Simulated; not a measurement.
# Deformation potentials of LiCN (Pnma) by GW

Aim: how the gap of LiCN (Pnma) follows strain, by a semilocal functional, a hybrid and G0W0.

Program: an electronic-structure code. Level of theory: a semilocal functional, HSE06 and G0W0, plane waves, PAW. Results are calculated unless marked as measured.

**1. The structure**

It takes space group Pnma (No. 62, orthorhombic). The conventional cell has a = 8.730 Å, b = 3.730 Å, c = 6.520 Å, α = 90.00°, β = 90.00°, γ = 90.00°. Nearest to Li lie 3 N at 2.06 to 2.19 Å and 1 C at 2.11 Å. C has 1 N at 1.14 Å and 1 Li at 2.11 Å nearest. Nearest to N lie 1 C at 1.14 Å and 3 Li at 2.06 to 2.19 Å. Farther neighbours and most contacts between anions are not listed.

As a file:

```
Li C N
1.0
     8.73000    0.00000    0.00000
     0.00000    3.73000    0.00000
     0.00000    0.00000    6.52000
Li C N
4 4 4
Direct
  0.37400 0.25000 0.47100
  0.62600 0.75000 0.52900
  0.12600 0.75000 0.97100
  0.87400 0.25000 0.02900
  0.19000 0.25000 0.26100
  0.81000 0.75000 0.73900
  0.31000 0.75000 0.76100
  0.69000 0.25000 0.23900
  0.09400 0.25000 0.14200
  0.90600 0.75000 0.85800
  0.40600 0.75000 0.64200
  0.59400 0.25000 0.35800
```

The start is a cell from the Crystallography Open Database.

**2. Unstrained: relaxing the ions**

A relaxation at this level of theory: leftover forces would pass straight into the levels.

This step: DFT, PBE, plane waves, PAW; PAW set soft_1.

Contents of input.yaml:

```yaml
crystal:
  lattice:
    - [8.73, 0.0, 0.0]
    - [0.0, 3.73, 0.0]
    - [0.0, 0.0, 6.52]
  atoms:
    - { symbol: Li, position: [0.374, 0.25, 0.471] }
    - { symbol: Li, position: [0.626, 0.75, 0.529] }
    - { symbol: Li, position: [0.126, 0.75, 0.971] }
    - { symbol: Li, position: [0.874, 0.25, 0.029] }
    - { symbol: C, position: [0.19, 0.25, 0.261] }
    - { symbol: C, position: [0.81, 0.75, 0.739] }
    - { symbol: C, position: [0.31, 0.75, 0.761] }
    - { symbol: C, position: [0.69, 0.25, 0.239] }
    - { symbol: "N", position: [0.094, 0.25, 0.142] }
    - { symbol: "N", position: [0.906, 0.75, 0.858] }
    - { symbol: "N", position: [0.406, 0.75, 0.642] }
    - { symbol: "N", position: [0.594, 0.25, 0.358] }
kpoints:
  mp_grid: { grid: [2, 6, 4] }
hamiltonian:
  xc: pbe
  pseudopotentials: { kind: paw, paw: { folder: soft_1 } }
scf:
  occupations: { method: fermi_dirac, width: 0.02 }
relax:
  f_tol: 0.02
  max_steps: 60
```

The run is started by

```console
$ dft run input.yaml --threads 2 --pin off --max-ram 92160MiB --backend cuda --events-out ev --progress --plain --runs-dir out --devices 1 --max-vram 13GiB
```

Numbers of over 12 decimals in the logs are rounded to 6 here.

What it wrote:

```text
GPUs: using 1 of 1 available (devices: 1).
Engine: dft, x86_64-unknown-linux-gnu
Pseudopotentials: kind: paw
Pseudopotential: Li, paw, valence charge 3, recommended cutoff 420 eV (normal), soft_1/Li.paw
Pseudopotential: C, paw, valence charge 4, recommended cutoff 420 eV (normal), soft_1/C.paw
Pseudopotential: N, paw, valence charge 5, recommended cutoff 420 eV (normal), soft_1/N.paw
Functional definition: PBE
  parameter kappa = 0.804
  parameter beta = 0.066725
  exchange = pbe_x(kappa = kappa, mu = beta*pi^2/3)
  correlation = pbe_c(beta = beta)
device memory: the entry about to start is reckoned to put 2.2 GiB on a device that reports 40.9 GiB free (of which the cap on the GPU budget leaves the run 13.0 GiB)
GPU FFT provider: cuFFT
GPU libraries: cuBLAS 13.8.2, cuFFT 12.4.0, cuSOLVER 12.3.4
Crystal: 12 atoms, lattice volume = 212.310 Å³
Basis set: ecut = 420 eV, 4125 PW (Γ), exchange–correlation on 120×50×90 points (8 copies of the dense FFT grid, shifted against one another)
Bands: 36, of which v1, the nominal top of the filled ones, is band 24 counted from 1 (23 counted from 0)
Symmetry: 8 space group operations
Space group: Pnma (ITA 62), of the structure as read, at distance tolerance 6.0e-5 Å
k-points: 24 of 48
Non-local potential: Li, projectors of the file, l = 0: 3, l = 1: 2, l = 2: 1
Non-local potential: C, projectors of the file, l = 0: 2, l = 1: 2, l = 2: 1
Non-local potential: N, projectors of the file, l = 0: 2, l = 1: 2, l = 2: 1
PAW form: soft (Blöchl's): semilocal exchange-correlation on the pseudo side does not see the compensation charge
PAW one-centre angular grid: Li, 110 points (default); XC on 96 Gauss nodes
PAW one-centre angular grid: C, 110 points (default); XC on 64 Gauss nodes
PAW one-centre angular grid: N, 110 points (default); XC on 64 Gauss nodes
Initial density: superposition of atomic densities (chi_scale 0.1, normalization cell, long waves kept (reshape's long-wave potential 0.01 eV rms))
Initial wavefunctions: pseudopotential atomic-orbital guess
GPU buffer pool allocated for 67500 grid points (all kernels)
GPU transforms: local potential and band sums: pruned to the plane-wave sphere, on 60×25×45
Functional: x = pbe(κ = 0.804, μ = 0.219515), c = pbe(β = 0.066725)
SCF iter   1: F=—  HF=-3367.336408 eV  |F-HF|=—  |Δ(HF+E_count)|=         —  Δρ=9.47e-2  dr2=1.63e1  ethr=3.10e-3  ⟨swp⟩=7.8  Hψ=4197  notcnv=0
preconditioner: auto → Resta (q_TF=auto, 2.129 Å⁻¹)  ε∞=2.4  [insulator: Δε(μ)=6.773 eV  Ē_g=13.480 eV  σ=0.020 eV  W_gap=1.00  n_scr=38 (ndim 8)  ℏωp=16.1 eV  f_vac=0.066  D(μ)=0.00/eV (n_scr^D=0)  ε∞_Penn≈2.4]
SCF iter   2: F=—  HF=-3362.356981 eV  |F-HF|=—  |Δ(HF+E_count)|=    4.98e0  Δρ=4.26e-2  dr2=2.85e0  ethr=3.10e-3  ⟨swp⟩=3.0  Hψ=1901  notcnv=0  defer=96
[...]
SCF 1 converged in 7 iterations: F = -3361.487598 eV  dr2 = 5.51e-6
[...]
relax step   1: F+E_penalty+E_count = -3361.48759778 eV  Δ(F+E_penalty+E_count) = +0.000e0 eV  max|allowed force component| = 2.859e0 eV/Å  Δτ_max = 0.0000 Å  (7 SCF iters, dr2 threshold 1.00e-5 eV, accepted)
[...]
relax step   2: F+E_penalty+E_count = -3361.73557073 eV  Δ(F+E_penalty+E_count) = -2.480e-1 eV  max|allowed force component| = 8.903e-2 eV/Å  Δτ_max = 0.0353 Å  (6 SCF iters, dr2 threshold 1.00e-4 eV, accepted)
[...]
relax step   4: F+E_penalty+E_count = -3361.73832834 eV  Δ(F+E_penalty+E_count) = -9.254e-4 eV  max|allowed force component| = 1.920e-2 eV/Å  Δτ_max = 0.0089 Å  (5 SCF iters, accepted)
SCF converged after 5 iterations
Free energy (F): -3361.738328 eV
Harris-Foulkes:  -3361.738328 eV  (|F-HF|=7.36e-8)
Internal energy: -3361.738328 eV  (E = F + TS)
E sigma→0 (E₀):  -3361.738328 eV
Fermi energy:    0.138820 eV
--- Per-component energies (eV) ---
  E_band       = -636.996484
  E_kinetic    = 899.719333
  E_local      = -3029.388831  (includes V_loc(G=0)·N_el)
  E_nonlocal   = 169.356787
  E_hartree    = 1033.979514
  E_xc         = -449.530152
  E_vxc        = -561.502086  (∫ρ·V_xc dr)
  E_paw        = -1009.259311  (= ΣΔE_a)
  E_vpaw       = -183.148066  (= ΣTr[D̂ρ^β])
  E_aug_tail   = 0.004593  (compensation charges beyond the density's cutoff)
  E_ewald      = -976.620262
  E_smearing   = -0.000000  (= −TS)
  E_closure    = -0.000000  (closes the sum)
  Σ components = -3361.738328   (vs F -3361.738328, Δ=0.00e0)
--- Forces (eV/Å), atoms counted from 1 ---
  atom   1  Li    -0.00439746     0.00000000     0.00317265
  atom   2  Li     0.00439746     0.00000000    -0.00317265
  atom   3  Li     0.00439746     0.00000000     0.00317265
  atom   4  Li    -0.00439746     0.00000000    -0.00317265
  atom   5  C     -0.01350296     0.00000000    -0.01776547
  atom   6  C      0.01350296     0.00000000     0.01776547
  atom   7  C      0.01350296     0.00000000    -0.01776547
  atom   8  C     -0.01350296     0.00000000     0.01776547
  atom   9  N      0.01622231     0.00000000     0.01920309
  atom  10  N     -0.01622231     0.00000000    -0.01920309
  atom  11  N     -0.01622231     0.00000000     0.01920309
  atom  12  N      0.01622231     0.00000000    -0.01920309
  max |Σ_I F_I| component: 3.47e-18 eV/Å
--- Relaxed structure (4 steps of the walk, 4 accepted, 0 SCFs on fresh bases) ---
  F+E_penalty+E_count = -3361.73832834 eV   max|allowed force component| = 1.920e-2 eV/Å
  atoms:
    - { symbol: Li, position: [0.376324, 0.25, 0.476360] }
    - { symbol: Li, position: [0.623676, 0.75, 0.523640] }
    - { symbol: Li, position: [0.123676, 0.75, 0.976360] }
    - { symbol: Li, position: [0.876324, 0.25, 0.023640] }
    - { symbol: C, position: [0.194035, 0.25, 0.262949] }
    - { symbol: C, position: [0.805965, 0.75, 0.737051] }
    - { symbol: C, position: [0.305965, 0.75, 0.762949] }
    - { symbol: C, position: [0.694035, 0.25, 0.237051] }
    - { symbol: N, position: [0.094097, 0.25, 0.142163] }
    - { symbol: N, position: [0.905903, 0.75, 0.857837] }
    - { symbol: N, position: [0.405903, 0.75, 0.642163] }
    - { symbol: N, position: [0.594097, 0.25, 0.357837] }
```

It took 6.7 s on 1 × NVIDIA H100 80GB HBM3 (shared by 6 runs) with 2 threads of AMD EPYC 7R13 (Zen 3), shared host; peak memory 0.96 GiB; 5.3 s of CPU time.

The steps of the relaxation:

| step | energy less that of the first step (eV) | largest force component (eV/Å) |
| --- | --- | --- |
| 1 | 0.0000 | 2.8591 |
| 2 | -0.2480 | 0.0890 |
| 3 | -0.2498 | 0.0326 |
| 4 | -0.2507 | 0.0192 |

The run keeps the 8 symmetry operations that it works with, so distortions that break them were not tested.

The atoms that moved most (Å):

| atom | dx | dy | dz | length |
| --- | --- | --- | --- | --- |
| Li1 | 0.020 | 0.000 | 0.035 | 0.040 |
| Li2 | -0.020 | 0.000 | -0.035 | 0.040 |
| Li3 | -0.020 | 0.000 | 0.035 | 0.040 |
| Li4 | 0.020 | 0.000 | -0.035 | 0.040 |
| C7 | -0.035 | 0.000 | 0.013 | 0.037 |
| C5 | 0.035 | 0.000 | 0.013 | 0.037 |
| C6 | -0.035 | 0.000 | -0.013 | 0.037 |
| C8 | 0.035 | 0.000 | -0.013 | 0.037 |

Final coordinates:

```cif
data_structure
_symmetry_space_group_name_H-M 'P 1'
_symmetry_Int_Tables_number 1
_cell_length_a 8.7300
_cell_length_b 3.7300
_cell_length_c 6.5200
_cell_angle_alpha 90.000
_cell_angle_beta 90.000
_cell_angle_gamma 90.000
_cell_volume 212.31
loop_
_atom_site_label
_atom_site_type_symbol
_atom_site_fract_x
_atom_site_fract_y
_atom_site_fract_z
_atom_site_occupancy
Li1 Li 0.37632 0.25000 0.47636 1
Li2 Li 0.62368 0.75000 0.52364 1
Li3 Li 0.12368 0.75000 0.97636 1
Li4 Li 0.87632 0.25000 0.02364 1
C5 C 0.19404 0.25000 0.26295 1
C6 C 0.80596 0.75000 0.73705 1
C7 C 0.30596 0.75000 0.76295 1
C8 C 0.69404 0.25000 0.23705 1
N9 N 0.09410 0.25000 0.14216 1
N10 N 0.90590 0.75000 0.85784 1
N11 N 0.40590 0.75000 0.64216 1
N12 N 0.59410 0.25000 0.35784 1
```

**3. Unstrained: relaxing the ions**

Contents of input.yaml:

```yaml
crystal:
  lattice:
    - [8.73, 0.0, 0.0]
    - [0.0, 3.73, 0.0]
    - [0.0, 0.0, 6.52]
  atoms:
    - { symbol: Li, position: [0.3763242357, 0.25, 0.4763601964] }
    - { symbol: Li, position: [0.6236757643, 0.75, 0.5236398036] }
    - { symbol: Li, position: [0.1236757643, 0.75, 0.9763601964] }
    - { symbol: Li, position: [0.8763242357, 0.25, 0.0236398036] }
    - { symbol: C, position: [0.194035166, 0.25, 0.2629493203] }
    - { symbol: C, position: [0.805964834, 0.75, 0.7370506797] }
    - { symbol: C, position: [0.305964834, 0.75, 0.7629493203] }
    - { symbol: C, position: [0.694035166, 0.25, 0.2370506797] }
    - { symbol: "N", position: [0.094097093, 0.25, 0.1421632162] }
    - { symbol: "N", position: [0.905902907, 0.75, 0.8578367838] }
    - { symbol: "N", position: [0.405902907, 0.75, 0.6421632162] }
    - { symbol: "N", position: [0.594097093, 0.25, 0.3578367838] }
kpoints:
  mp_grid: { grid: [2, 6, 4] }
hamiltonian:
  xc: pbe
  pseudopotentials: { kind: paw, paw: { folder: soft_1 } }
scf:
  occupations: { method: fermi_dirac, width: 0.02 }
relax:
  f_tol: 0.01
output:
  write_density: true
  write_potential: true
  elf: true
  volumetric_format: npy
```

What it wrote:

```text
GPUs: using 1 of 1 available (devices: 1).
[...]
GPU FFT provider: cuFFT
GPU libraries: cuBLAS 13.8.2, cuFFT 12.4.0, cuSOLVER 12.3.4
Crystal: 12 atoms, lattice volume = 212.310 Å³
Basis set: ecut = 420 eV, 4125 PW (Γ), exchange–correlation on 120×50×90 points (8 copies of the dense FFT grid, shifted against one another)
Bands: 36, of which v1, the nominal top of the filled ones, is band 24 counted from 1 (23 counted from 0)
Symmetry: 8 space group operations
[...]
k-points: 24 of 48
[...]
GPU buffer pool allocated for 67500 grid points (all kernels)
[...]
SCF iter   1: F=—  HF=-3366.813116 eV  |F-HF|=—  |Δ(HF+E_count)|=         —  Δρ=8.82e-2  dr2=1.45e1  ethr=3.10e-3  ⟨swp⟩=7.9  Hψ=4199  notcnv=0
[...]
SCF iter   8: F=-3361.738328 eV  HF=-3361.738328 eV  |F-HF|=7.64e-8  |Δ(HF+E_count)|=   9.14e-6  Δρ=1.10e-5  dr2=2.08e-7  ethr=5.21e-9  ⟨swp⟩=9.1  Hψ=5024  notcnv=0
SCF 1 converged in 8 iterations: F = -3361.738328 eV  dr2 = 2.08e-7
  Residual-converged pass: ⟨swp⟩=1.0  Hψ=960  notcnv=0  max |occ|·‖R‖ = 7.1e-9 eV (tolerance 1.0e-8 eV)  dr2=2.08e-7  dr2_onsite=6.66e-9  max |Δocc| = 0.0e0
[...]
relax step   1: F+E_penalty+E_count = -3361.73832828 eV  Δ(F+E_penalty+E_count) = +0.000e0 eV  max|allowed force component| = 1.935e-2 eV/Å  Δτ_max = 0.0000 Å  (8 SCF iters, dr2 threshold 2.50e-6 eV, accepted)
[...]
GPU FFT provider: cuFFT
GPU libraries: cuBLAS 13.8.2, cuFFT 12.4.0, cuSOLVER 12.3.4
[...]
GPU buffer pool allocated for 67500 grid points (all kernels)
[...]
SCF 2 converged in 4 iterations: F = -3361.738359 eV  dr2 = 4.04e-8
[...]
relax step   2: F+E_penalty+E_count = -3361.73835880 eV  Δ(F+E_penalty+E_count) = -3.052e-5 eV  max|allowed force component| = 3.549e-3 eV/Å  Δτ_max = 0.0005 Å  (4 SCF iters, accepted)
[...]
NSCF: frozen V_eff on 24 k-points, pencils in batches of 32, up to order 144
[...]
SCF converged after 4 iterations
Free energy (F): -3361.738359 eV
[...]
Internal energy: -3361.738359 eV  (E = F + TS)
E sigma→0 (E₀):  -3361.738359 eV
Fermi energy:    0.139478 eV
[...]
--- Forces (eV/Å), atoms counted from 1 ---
  atom   1  Li    -0.00279810     0.00000000     0.00215008
  atom   2  Li     0.00279810     0.00000000    -0.00215008
  atom   3  Li     0.00279810     0.00000000     0.00215008
  atom   4  Li    -0.00279810     0.00000000    -0.00215008
  atom   5  C      0.00122602     0.00000000    -0.00259266
  atom   6  C     -0.00122602     0.00000000     0.00259266
  atom   7  C     -0.00122602     0.00000000    -0.00259266
  atom   8  C      0.00122602     0.00000000     0.00259266
  atom   9  N      0.00036177     0.00000000     0.00354878
  atom  10  N     -0.00036177     0.00000000    -0.00354878
  atom  11  N     -0.00036177     0.00000000     0.00354878
  atom  12  N      0.00036177     0.00000000    -0.00354878
  max |Σ_I F_I| component: 1.30e-18 eV/Å
--- Band table (eV; the first three rows and the last of 24) ---
  k-point 0: bands = [... 20 lower, -3.4628, -2.9362, -2.8512, -2.6613, 2.9081, 3.9835, 4.0024, 4.4686, ... 8 higher]
  k-point 1: bands = [... 20 lower, -3.3261, -2.9243, -2.8530, -2.7308, 3.0884, 4.0807, 4.0888, 4.1641, ... 8 higher]
  k-point 2: bands = [... 20 lower, -3.0409, -3.0409, -2.8297, -2.8297, 3.5779, 3.5779, 4.2921, 4.2921, ... 8 higher]
  k-point 23: bands = [... 20 lower, -2.8134, -2.8134, -2.8134, -2.8134, 3.4218, 3.4218, 3.4218, 3.4218, ... 8 higher]
--- Relaxed structure (2 steps of the walk, 2 accepted, 0 SCFs on fresh bases) ---
  F+E_penalty+E_count = -3361.73835880 eV   max|allowed force component| = 3.549e-3 eV/Å
  atoms:
    - { symbol: Li, position: [0.376284, 0.25, 0.476414] }
    - { symbol: Li, position: [0.623716, 0.75, 0.523586] }
    - { symbol: Li, position: [0.123716, 0.75, 0.976414] }
    - { symbol: Li, position: [0.876284, 0.25, 0.023586] }
    - { symbol: C, position: [0.194070, 0.25, 0.262894] }
    - { symbol: C, position: [0.805930, 0.75, 0.737106] }
    - { symbol: C, position: [0.305930, 0.75, 0.762894] }
    - { symbol: C, position: [0.694070, 0.25, 0.237106] }
    - { symbol: N, position: [0.094085, 0.25, 0.142223] }
    - { symbol: N, position: [0.905915, 0.75, 0.857777] }
    - { symbol: N, position: [0.405915, 0.75, 0.642223] }
    - { symbol: N, position: [0.594085, 0.25, 0.357777] }
```

Elapsed: 5.5 s, on 1 × NVIDIA H100 80GB HBM3 (shared by 6 runs) with 2 threads; peak memory 1 GiB.

Hardly anything moved in the relaxation; the energy changed by under 0.2 meV an atom.

**4. Unstrained: PBE**

Contents of input.yaml:

```yaml
crystal:
  lattice:
    - [8.73, 0.0, 0.0]
    - [0.0, 3.73, 0.0]
    - [0.0, 0.0, 6.52]
  atoms:
    - { symbol: Li, position: [0.3762844264, 0.25, 0.4764143409] }
    - { symbol: Li, position: [0.6237155736, 0.75, 0.5235856591] }
    - { symbol: Li, position: [0.1237155736, 0.75, 0.9764143409] }
    - { symbol: Li, position: [0.8762844264, 0.25, 0.0235856591] }
    - { symbol: C, position: [0.1940696369, 0.25, 0.2628939568] }
    - { symbol: C, position: [0.8059303631, 0.75, 0.7371060432] }
    - { symbol: C, position: [0.3059303631, 0.75, 0.7628939568] }
    - { symbol: C, position: [0.6940696369, 0.25, 0.2371060432] }
    - { symbol: "N", position: [0.0940850567, 0.25, 0.1422229308] }
    - { symbol: "N", position: [0.9059149433, 0.75, 0.8577770692] }
    - { symbol: "N", position: [0.4059149433, 0.75, 0.6422229308] }
    - { symbol: "N", position: [0.5940850567, 0.25, 0.3577770692] }
kpoints:
  mp_grid: { grid: [4, 6, 4] }
  band_path:
    path:
      - [0.0, 0.0, 0.0]
      - [0.5, 0.0, 0.0]
      - [0.5, 0.5, 0.0]
      - [0.0, 0.5, 0.0]
      - [0.0, 0.0, 0.5]
      - [0.5, 0.0, 0.5]
      - [0.5, 0.5, 0.5]
      - [0.0, 0.5, 0.5]
    npoints: 1
hamiltonian:
  xc: pbe
  pseudopotentials: { kind: paw, paw: { folder: soft_1 } }
scf:
  occupations: { method: fermi_dirac, width: 0.02 }
  n_extra_bands: 8
output:
  eigenvalues: true
  forces: true
  stress: true
  write_density: true
  write_potential: true
  elf: true
  volumetric_format: npy
```

What it wrote:

```text
[...]
GPUs: using 1 of 1 available (devices: 1).
[...]
GPU FFT provider: cuFFT
GPU libraries: cuBLAS 13.8.2, cuFFT 12.4.0, cuSOLVER 12.3.4
Crystal: 12 atoms, lattice volume = 212.310 Å³
Basis set: ecut = 420 eV, 4125 PW (Γ), exchange–correlation on 120×50×90 points (8 copies of the dense FFT grid, shifted against one another)
Bands: 32, of which v1, the nominal top of the filled ones, is band 24 counted from 1 (23 counted from 0)
Symmetry: 8 space group operations
[...]
k-points: 36 of 96
[...]
GPU buffer pool allocated for 67500 grid points (all kernels)
[...]
SCF iter   1: F=—  HF=-3366.815860 eV  |F-HF|=—  |Δ(HF+E_count)|=         —  Δρ=8.82e-2  dr2=1.45e1  ethr=3.10e-3  ⟨swp⟩=6.7  Hψ=5418  notcnv=0
[...]
SCF iter   9: F=-3361.738304 eV  HF=-3361.738304 eV  |F-HF|=9.74e-9  |Δ(HF+E_count)|=   3.21e-7  Δρ=1.65e-6  dr2=6.99e-9  ethr=2.08e-10  ⟨swp⟩=15.7  Hψ=9067  notcnv=0
SCF 1 converged in 9 iterations: F = -3361.738304 eV  dr2 = 6.99e-9
[...]
NSCF: frozen V_eff on 8 k-points
SCF converged after 9 iterations
Free energy (F): -3361.738304 eV
[...]
Internal energy: -3361.738304 eV  (E = F + TS)
E sigma→0 (E₀):  -3361.738304 eV
Fermi energy:    0.145437 eV
[...]
--- Forces (eV/Å), atoms counted from 1 ---
  atom   1  Li    -0.00284866     0.00000000     0.00217671
  atom   2  Li     0.00284866     0.00000000    -0.00217671
  atom   3  Li     0.00284866     0.00000000     0.00217671
  atom   4  Li    -0.00284866     0.00000000    -0.00217671
  atom   5  C      0.00112030     0.00000000    -0.00270076
  atom   6  C     -0.00112030     0.00000000     0.00270076
  atom   7  C     -0.00112030     0.00000000    -0.00270076
  atom   8  C      0.00112030     0.00000000     0.00270076
  atom   9  N      0.00049831     0.00000000     0.00362380
  atom  10  N     -0.00049831     0.00000000    -0.00362380
  atom  11  N     -0.00049831     0.00000000     0.00362380
  atom  12  N      0.00049831     0.00000000    -0.00362380
  max |Σ_I F_I| component: 8.67e-19 eV/Å
--- Stress (GPa, compression-positive) ---
        0.324631       0.000000       0.000000
        0.000000       0.207201       0.000000
        0.000000       0.000000       0.329130
  P = ⅓ Tr σ = 0.2870 GPa (2.870 kbar)
--- Band table (eV; the first three rows and the last of 36) ---
  k-point 0: bands = [... 20 lower, -3.4629, -2.9363, -2.8512, -2.6613, 2.9080, 3.9835, 4.0023, 4.4685, ... 4 higher]
  k-point 1: bands = [... 20 lower, -3.3261, -2.9243, -2.8530, -2.7309, 3.0884, 4.0806, 4.0888, 4.1640, ... 4 higher]
  k-point 2: bands = [... 20 lower, -3.0410, -3.0410, -2.8297, -2.8297, 3.5779, 3.5779, 4.2920, 4.2920, ... 4 higher]
  k-point 35: bands = [... 20 lower, -2.8134, -2.8134, -2.8134, -2.8134, 3.4217, 3.4217, 3.4217, 3.4217, ... 4 higher]
```

Elapsed: 6.8 s, on 1 × NVIDIA H100 80GB HBM3 (shared by 6 runs) with 2 threads; peak memory 1 GiB.

Reading the cycles: dr2 is the Hartree energy of the density residual (eV), the measure of convergence; HF is the Harris–Foulkes estimate of the energy, which meets the free energy F at convergence.

This step gave:

```yaml
pressure: 0.2870 GPa
gap: 5.569 eV
valence_top_at: Γ
conduction_bottom_at: Γ
least_direct_gap: 5.569 eV
```

The gap is direct, at Γ.

[end of part 1 of 5]

[Paths, hosts, dates, memory and timing lines, banners, echoed tables and standing remarks are left out of the program output.]

[Logs are printed without paths, hosts, clocks, repeated set-up lines and the standing remarks that a program may print on its own settings, such as how far it seeks lower states.]

[Runs of the session that timed out or met a known fault of the program may be left out.]

[Cells called generated may have been cut or substituted from an entry of the Crystallography Open Database or the Materials Project.]

[Hosts, paths, dates, database ids (printed as entryN), source tags and the programs' standing remarks are cut or masked in the printed files.]
